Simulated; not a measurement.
# Stack of 2H-WS2 under honeycomb AlN, upper layer turned by 180° in a perpendicular field

What dipole does a perpendicular field induce in the stack of 2H-WS2 under honeycomb AlN, upper layer turned by 180°, and does the gap follow? A positive field points along +c.

Main program and level: unnamed code; plane-wave DFT, PBE-D3(BJ), built-in PAW.

This is a report of a sequence of runs, with most program output left out.

## Step 1: The starting structure

The cell holds 5 atoms: 2 S, 1 W, 1 N and 1 Al. Cell: a = 3.155 Å, b = 3.155 Å, c = 44.176 Å, α = 90.0°, β = 90.0°, γ = 120.0°. Regions: layer 1: 2H-WS2, 3 atoms (2 S and 1 W); layer 2: honeycomb AlN, 2 atoms (1 N and 1 Al). Vacuum lies along c.

Coordinates:

```cif
data_structure
_symmetry_space_group_name_H-M 'P 1'
_symmetry_Int_Tables_number 1
_cell_length_a 3.1550
_cell_length_b 3.1550
_cell_length_c 44.1756
_cell_angle_alpha 90.000
_cell_angle_beta 90.000
_cell_angle_gamma 120.000
_cell_volume 380.81
loop_
_atom_site_label
_atom_site_type_symbol
_atom_site_fract_x
_atom_site_fract_y
_atom_site_fract_z
_atom_site_occupancy
S1 S 0.33333 0.66667 0.42557 1
W2 W 0.00000 0.00000 0.46491 1
S3 S 0.33333 0.66667 0.50425 1
N4 N 0.66667 0.33333 0.57443 1
Al5 Al 0.00000 0.00000 0.57443 1
```

## Step 2: Relaxation

The starting cell is a guess, so the in-plane lattice and the atoms are relaxed first, with the slab cut off from its images along the normal.

The input, input.yaml:

```yaml
crystal:
  lattice:
    - [3.155, 0.0, 0.0]
    - [-1.5775, 2.7323101489, 0.0]
    - [0.0, 0.0, 44.1756202307]
  atoms:
    - { symbol: S, position: [0.3333333333, 0.6666666667, 0.425574104] }
    - { symbol: W, position: [0.0, 0.0, 0.4649127733] }
    - { symbol: S, position: [0.3333333333, 0.6666666667, 0.5042514427] }
    - { symbol: "N", position: [0.6666666667, 0.3333333333, 0.574425896] }
    - { symbol: Al, position: [0.0, 0.0, 0.574425896] }
  periodic: [true, true, false]
kpoints:
  mp_grid: { grid: [12, 12, 1] }
hamiltonian:
  xc: pbe
  dispersion: d3bj
scf:
  occupations: { method: fermi_dirac, width: 0.05 }
  convergence: { dr2_threshold: 1.0e-09 }
relax:
  f_tol: 0.004
  max_steps: 90
  cell: {}
output:
  write_potential: true
  write_density: true
  volumetric_format: npy
```

Started as:

```console
$ dft run input.yaml --threads 2 --pin off --max-ram 3072MiB --backend cpu --events-out ev --progress --plain --runs-dir out
```

It took 3.9 min on 2 threads of Intel Xeon at 2.50GHz (Skylake/Cascade Lake), shared host; peak memory 0.65 GiB; 6.5 min of CPU time.

Step by step:

```
step  energy less that of the first step (eV)  largest force component (eV/Å)  volume (Å³)
   1                                   0.0000                          2.5735       380.81
   2                                  -0.4181                          0.7629       379.06
   3                                  -0.4476                          0.2134       377.55
   4                                  -0.4500                          0.1342       377.51
   5                                  -0.4535                          0.0541       377.36
   6                                  -0.4538                          0.0020       377.00
   7                                  -0.4538                          0.0009       376.96
  8*                                  -0.4531                          0.0010       376.96
```

Relaxation steps marked * repeat the geometry before them on a plane-wave basis chosen anew for their cell, so energy and pressure can jump there.

The run keeps the 6 symmetry operations that it works with, so distortions that break them were not tested.

```
cell as run  before  after  change
      a (Å)   3.155  3.139  -0.5 %
      b (Å)   3.155  3.139  -0.5 %
```

The atoms that moved most (Å, along periodic axes as changes of fractional coordinates times the final cell, across vacuum about the mean position):

```
atom     dx     dy      dz  length
  S1  0.000  0.000   0.232   0.232
 Al5  0.000  0.000  -0.126   0.126
  N4  0.000  0.000  -0.106   0.106
  S3  0.000  0.000  -0.078   0.078
  W2  0.000  0.000   0.078   0.078
```

Final coordinates:

```cif
data_structure
_symmetry_space_group_name_H-M 'P 1'
_symmetry_Int_Tables_number 1
_cell_length_a 3.1390
_cell_length_b 3.1390
_cell_length_c 44.1756
_cell_angle_alpha 90.000
_cell_angle_beta 90.000
_cell_angle_gamma 120.000
_cell_volume 376.96
loop_
_atom_site_label
_atom_site_type_symbol
_atom_site_fract_x
_atom_site_fract_y
_atom_site_fract_z
_atom_site_occupancy
S1 S 0.33333 0.66667 0.43082 1
W2 W 0.00000 0.00000 0.46668 1
S3 S 0.33333 0.66667 0.50249 1
N4 N 0.66667 0.33333 0.57202 1
Al5 Al 0.00000 0.00000 0.57158 1
```

The lattice constant a goes from 3.155 to 3.139 Å.

## Step 3: Single point, field 0, start network

A sawtooth potential applies the field, turning back in the middle of the vacuum. With the dipole correction the typed value is the field outside the slab. The induced dipole is small, so the SCF threshold is tight.

The cell differs from the one that the last finished run ended in (c 44.176 → 24.237 Å).

The input, input.yaml:

```yaml
crystal:
  lattice:
    - [3.1390026105, 0.0, 0.0]
    - [-1.5695013053, 2.7184560033, 0.0]
    - [0.0, 0.0, 24.2374669849]
  atoms:
    - { symbol: S, position: [0.3333333333, 0.6666666667, 0.3713259313] }
    - { symbol: W, position: [0.0, 0.0, 0.4366760591] }
    - { symbol: S, position: [0.3333333333, 0.6666666667, 0.5019406814] }
    - { symbol: "N", position: [0.6666666667, 0.3333333333, 0.6286740687] }
    - { symbol: Al, position: [0.0, 0.0, 0.6278782971] }
kpoints:
  mp_grid: { grid: [18, 18, 1] }
  band_path:
    path: [[0, 0, 0], [0.5, 0, 0], [0.33333333, 0.33333333, 0], [0, 0, 0]]
    npoints: 16
hamiltonian:
  xc: pbe
  dispersion: d3bj
scf:
  occupations: { method: fermi_dirac, width: 0.02585 }
  convergence: { dr2_threshold: 1.0e-10 }
efield:
  axis: 3
  dipole_correction: true
  ramp_position: 0.97
  ramp_width: 0.06
  amplitude: 0
output:
  dos: { projected: true, e_range: [-6, 5] }
  write_potential: true
  write_density: true
  volumetric_format: npy
  elf: true
```

Wall time 47 s (2 threads); peak memory 0.54 GiB.

Numbers from this step:

```
gap on the k-mesh                  : 1.824 eV
dipole along the normal            : 0.007037 e·Å
gap along the path                 : 1.824 eV
smallest direct gap along the path : 1.840 eV
step between the vacuum levels     : -0.1492 eV
ionisation energy, upper face      : 5.352 eV
electron affinity, upper face      : 3.527 eV
ionisation energy, lower face      : 5.501 eV
gap, the smaller of path and mesh  : 1.824 eV
```

Running mean over a fixed 2.6 Å (it still follows the layers) of the planar mean; the ramp of the sawtooth is left out. Table of electron's electrostatic potential energy less the Fermi level by z:

```
z (Å)  electron's electrostatic potential energy less the Fermi level (eV)
  3.0                                                                 4.60
  3.5                                                                 4.60
  4.0                                                                 4.60
  4.5                                                                 4.60
  5.0                                                                 4.60
  5.5                                                                 4.60
  6.0                                                                 4.57
  6.5                                                                 4.46
  7.0                                                                 3.93
  7.5                                                                 2.02
  8.0                                                               -0.658
  8.5                                                                -3.17
  9.0                                                                -6.37
  9.5                                                                -10.4
 10.0                                                                -12.4
 10.5                                                                -12.2
 11.0                                                                -12.4
 11.5                                                                -11.5
 12.0                                                                -7.82
 12.5                                                                -4.24
 13.0                                                                -2.12
 13.5                                                               -0.822
 14.0                                                                -1.40
 14.5                                                                -3.17
 15.0                                                                -3.97
 15.5                                                                -3.88
 16.0                                                                -2.73
 16.5                                                               0.0125
 17.0                                                                 2.82
 17.5                                                                 4.05
 18.0                                                                 4.35
 18.5                                                                 4.43
 19.0                                                                 4.45
 19.5                                                                 4.45
 20.0                                                                 4.45
 20.5                                                                 4.45
 21.0                                                                 4.45
```

The density of states has structure finer than the step of the table below, so its rows give means over 0.25 eV, whole bins alone (the curve runs from -6 to 2.3 eV). Peaks (eV: height): -5.200: 7.80, -4.680: 8.49, -4.590: 9.09, -4.480: 7.50, -2.140: 8.35, -1.840: 8.15, 1.610: 6.84.

Table of density of states by energy, zero at the Fermi level of the run, which the smearing sets inside the gap; means over each step:

```
energy (eV)  density of states (states/eV a cell)
      -5.75                                  3.94
      -5.50                                  3.90
      -5.25                                  3.70
      -5.00                                  2.24
      -4.75                                  3.02
      -4.50                                  5.18
      -4.25                                  2.66
      -4.00                                  2.09
      -3.75                                  2.22
      -3.50                                  3.35
      -3.25                                  5.29
      -3.00                                  4.58
      -2.75                                  3.90
      -2.50                                  2.66
      -2.25                                  4.05
      -2.00                                  3.93
      -1.75                                  4.57
      -1.50                                  2.65
      -1.25                                  2.87
      -1.00                                 0.906
      -0.75                                3.8e-4
      -0.50                                     0
      -0.25                                     0
       0.00                                     0
       0.25                                     0
       0.50                                     0
       0.75                                     0
       1.00                                  1.55
       1.25                                  2.85
       1.50                                  3.21
       1.75                                  4.89
       2.00                                  2.74
```

Projected DOS per atom over height of the atomic layer and energy from the Fermi level. Layers: S W S AlN from below.

Ten even steps from '_' (0.00 states/eV) to '@' (2.75 states/eV), each cell a mean:
```
..**..__
::@@::__
..++..__
__::____
________
________
________
________
________
__::__--
__==..--
--==..--
....__--
--::----
++--++..
::::--..
........
::--::..
==----..
::::..::
------..
::::--..
```
Columns: height of the atomic layer (Å) from 9 to 15.2 (not evenly spaced); rows upwards: energy from the Fermi level (eV) from -5.96 to 2.23.

Electronic bands along the path, in eV, zero at the Fermi level of the run, which the smearing sets inside the gap:

```
  point  band 14  band 15  band 16  band 17  band 18  band 19  band 20  band 21
      Γ    -2.58    -1.72    -1.72    -1.16     1.90     1.90     2.01     2.01
halfway    -2.98    -2.23    -2.11    -1.86     1.19     1.52     2.15     3.11
      M    -2.48    -2.23    -2.10    -1.24     1.97     2.31     2.71     3.67
halfway    -3.51    -3.21    -1.60    -1.09     1.61     2.62     2.71     3.45
      K    -4.39    -3.55    -1.23    -0.90     0.94     2.19     2.96     4.20
halfway    -2.72    -2.51    -2.04    -1.86     0.93     1.77     1.98     3.51
      Γ    -2.58    -1.72    -1.72    -1.16     1.90     1.90     2.01     2.01
```

Valence density in the ca plane at fractional y = 0.000, with atoms of W and Al within 0.2 Å of it. It is the smooth field of the valence electrons, not physical close to the nuclei.

Ten steps, logarithmic in the rise over the least value, from '0' (0.0 e/Å³) to '9' (5.0 e/Å³), each cell a mean:
```
00012347999853321111222221100000000000000000
00123445788654332112233332100000000000000000
01234554455445442112344432100000000000000000
01245554444455543212345432100000000000000000
01234554444455543212345432100000000000000000
00123445666544432112344432100000000000000000
00122346899754321111222222100000000000000000
00012347999963221111211121100000000000000000
```
Columns run along c (16.0 Å, from fractional 0.30 to 0.96 of the cell), rows up along a (3.1 Å). Atoms in or near the plane, at fractional coordinates: W at (0.44, 0.00), Al at (0.63, 0.00).

ELF in the ca plane at fractional y = 0.000, with atoms of W and Al within 0.2 Å of it. It is the smooth field of the valence electrons, not physical close to the nuclei.

Ten even steps from '0' (0.00) to '9' (0.78), each cell a mean:
```
00001225856833210001100012100000000000000000
00135653587435542002554554210000000000000000
13689985322379986102689975310000000000000000
25899997544689998202689975310000000000000000
25799996433589997202689975310000000000000000
02467873354357764102688875210000000000000000
00013434788634321002310133210000000000000000
00001226724842200001000001100000000000000000
```
Columns run along c (16.0 Å, from fractional 0.30 to 0.96 of the cell), rows up along a (3.1 Å). Atoms in or near the plane, at fractional coordinates: W at (0.44, 0.00), Al at (0.63, 0.00).

Electrostatic potential energy in the ca plane at fractional y = 0.000, with atoms of W and Al within 0.2 Å of it. With pseudopotentials it is smooth inside the atoms' cores, unlike the true potential.

Ten even steps from '0' (-45 eV) to '9' (6 eV), each cell a mean:
```
99999999999999999999972000168999998667668999
99999999999999999999886211578999998766679999
99999999999999999998888767888889999988899999
99999999999999999987788888887789999999999999
99999999999999999988788888887789999998999999
99999999999999999998887544688899999877789999
99999999999999999999984000378999998666668999
99999999999999999999971000168999997578758999
```
Columns run along c (16.0 Å, from fractional 0.07 to 0.73 of the cell; values clipped at the 3rd and 97th percentile), rows up along a (3.1 Å). Atoms in or near the plane, at fractional coordinates: W at (0.44, 0.00), Al at (0.63, 0.00).

The gap is 1.82 eV, with the valence edge 5.35 eV and the conduction edge 3.53 eV under the upper vacuum level. Spin-orbit coupling, left out in this run, matters for the bands of elements this heavy.

## Step 4: Single point, field 0.1 V/Å

input.yaml: that of step 3 with these lines changed.

```diff
@@ -25,7 +25,6 @@
   dipole_correction: true
-  ramp_position: 0.97
-  ramp_width: 0.06
-  amplitude: 0
+  ramp_position: 0.9542
+  ramp_width: 0.0973
+  amplitude: 0.1
 output:
-  dos: { projected: true, e_range: [-6, 5] }
   write_potential: true
@@ -33,2 +32 @@
   volumetric_format: npy
-  elf: true
```

It took 54 s on 2 threads; peak memory 0.53 GiB; 97 s of CPU time.

The dipole is 0.0444 e·Å, 0.0373 e·Å from its value without field, and the gap 1.785 eV.

## Step 5: Single point, field -0.1 V/Å

input.yaml: that of step 4 with these lines changed.

```diff
@@ -27,3 +27,3 @@
   ramp_width: 0.0973
-  amplitude: 0.1
+  amplitude: -0.1
 output:
```

Elapsed: 53 s, on 2 threads; peak memory 0.54 GiB; 95 s of CPU time.

The dipole is -0.0303 e·Å, -0.0373 e·Å from its value without field, and the gap 1.857 eV.

## Step 6: Response, atoms held

This step: plane-wave DFT, PBE-D3(BJ), built-in PAW; response to a field along the normal, atoms held.

The dipoles give the slope, and the difference of two potentials shows where the field is screened.

Numbers from this step:

```yaml
equivalent_conductor_thickness_p_eps_0ae: 7.912 Å
distance_between_the_outer_atoms: 6.237 Å
```

Dipole of the cell against applied field:

```
applied field (V/Å)  dipole of the cell (e·Å)
            -0.1000                   -0.0303
             0.0000                   0.00704
             0.1000                    0.0444
```

Local field over the applied field, running mean. From the potentials at -0.1 and 0.1 V/Å; running mean over 2.8 Å. Table of local field over applied field by z:

z (Å), local field over applied field and a bar:
```
      4.5      0.999 ##############################
      5.0      0.996 ##############################
      5.5      0.988 ##############################
      6.0      0.965 #############################
      6.5      0.909 ###########################
      7.0      0.802 ########################
      7.5      0.654 ###################
      8.0      0.493 ##############
      8.5      0.330 #########
      9.0      0.195 #####
      9.5      0.102 ##
     10.0      0.057 #
     10.5      0.040 
     11.0      0.046 
     11.5      0.069 #
     12.0      0.114 ##
     12.5      0.171 ####
     13.0      0.208 #####
     13.5      0.214 #####
     14.0      0.207 #####
     14.5      0.177 ####
     15.0      0.159 ####
     15.5      0.203 #####
     16.0      0.319 #########
     16.5      0.475 ##############
     17.0      0.638 ###################
     17.5      0.798 ########################
     18.0      0.907 ###########################
     18.5      0.962 #############################
     19.0      0.986 ##############################
     19.5      0.995 ##############################
     20.0      0.998 ##############################
```

Electrons, planar mean, per unit field. Induced electron density against z:

```
z (Å)  induced electron density (e/Å³ per V/Å)
  4.5                                   4.4e-6
  5.0                                   1.4e-5
  5.5                                   4.4e-5
  6.0                                   1.3e-4
  6.5                                   3.7e-4
  7.0                                   9.9e-4
  7.5                                  0.00233
  8.0                                  0.00362
  8.5                                  0.00204
  9.0                                   9.8e-4
  9.5                                   3.3e-4
 10.0                                  -5.5e-4
 10.5                                   1.7e-4
 11.0                                   2.6e-4
 11.5                                   5.5e-5
 12.0                                  -7.1e-4
 12.5                                 -0.00105
 13.0                                 -0.00189
 13.5                                  -2.1e-4
 14.0                                  0.00193
 14.5                                  0.00190
 15.0                                  -8.0e-4
 15.5                                   7.8e-4
 16.0                                 -0.00314
 16.5                                 -0.00372
 17.0                                 -0.00223
 17.5                                 -0.00100
 18.0                                  -4.1e-4
 18.5                                  -1.5e-4
 19.0                                  -5.2e-5
 19.5                                  -1.7e-5
 20.0                                  -5.4e-6
```

The smaller of the gaps on the path and on the k-mesh, counted as 0 under 0.03 eV. Gap against applied field:

```
applied field (V/Å)  gap (eV)
            -0.1000      1.86
             0.0000      1.82
             0.1000      1.78
```

By hand: between -0.1 and 0.1 V/Å the dipole changes by 0.07462 e·Å, a slope of 0.3731 e·Å²/V. A perfect conductor of thickness t has p = ε₀AEt, so t = 180.95 × 0.3731 / 8.533 = 7.91 Å (e/ε₀ = 180.95 V·Å, A in Å²).

The induced dipole is that of a conductor 7.91 Å thick.

## Step 7: Summary of results

```
gap without field                          : 1.82 eV
ionisation energy, upper face              : 5.35 eV
electron affinity, upper face              : 3.53 eV
step between the vacuum levels             : -0.149 eV
equivalent conductor thickness, atoms held : 7.91 Å
```

In words: The induced dipole equals that of a perfect conductor 7.91 Å thick, while the outer atoms lie 6.24 Å apart; an out-of-plane ε follows only once a thickness t is chosen, by 1 − 1/ε = 7.91 Å / t. The two faces differ: the vacuum level above lies 0.15 eV lower than the one below. The gap goes from 1.82 eV to 1.86 eV at -0.1 V/Å. Semilocal functionals give gaps that are too small, and excitons are not included. Spin-orbit coupling is left out, which matters for the bands of elements this heavy.

[Logs are printed without paths, hosts, clocks, repeated set-up lines and the standing remarks that a program may print on its own settings, such as how far it seeks lower states.]

[Hosts, paths, dates, database ids (printed as entryN), source tags and the programs' standing remarks are cut or masked in the printed files.]

[Maps of the electrostatic potential energy from the program leave out the sawtooth potential of an applied field or a dipole correction, so their vacuum need not be flat; planar profiles and work functions include it.]
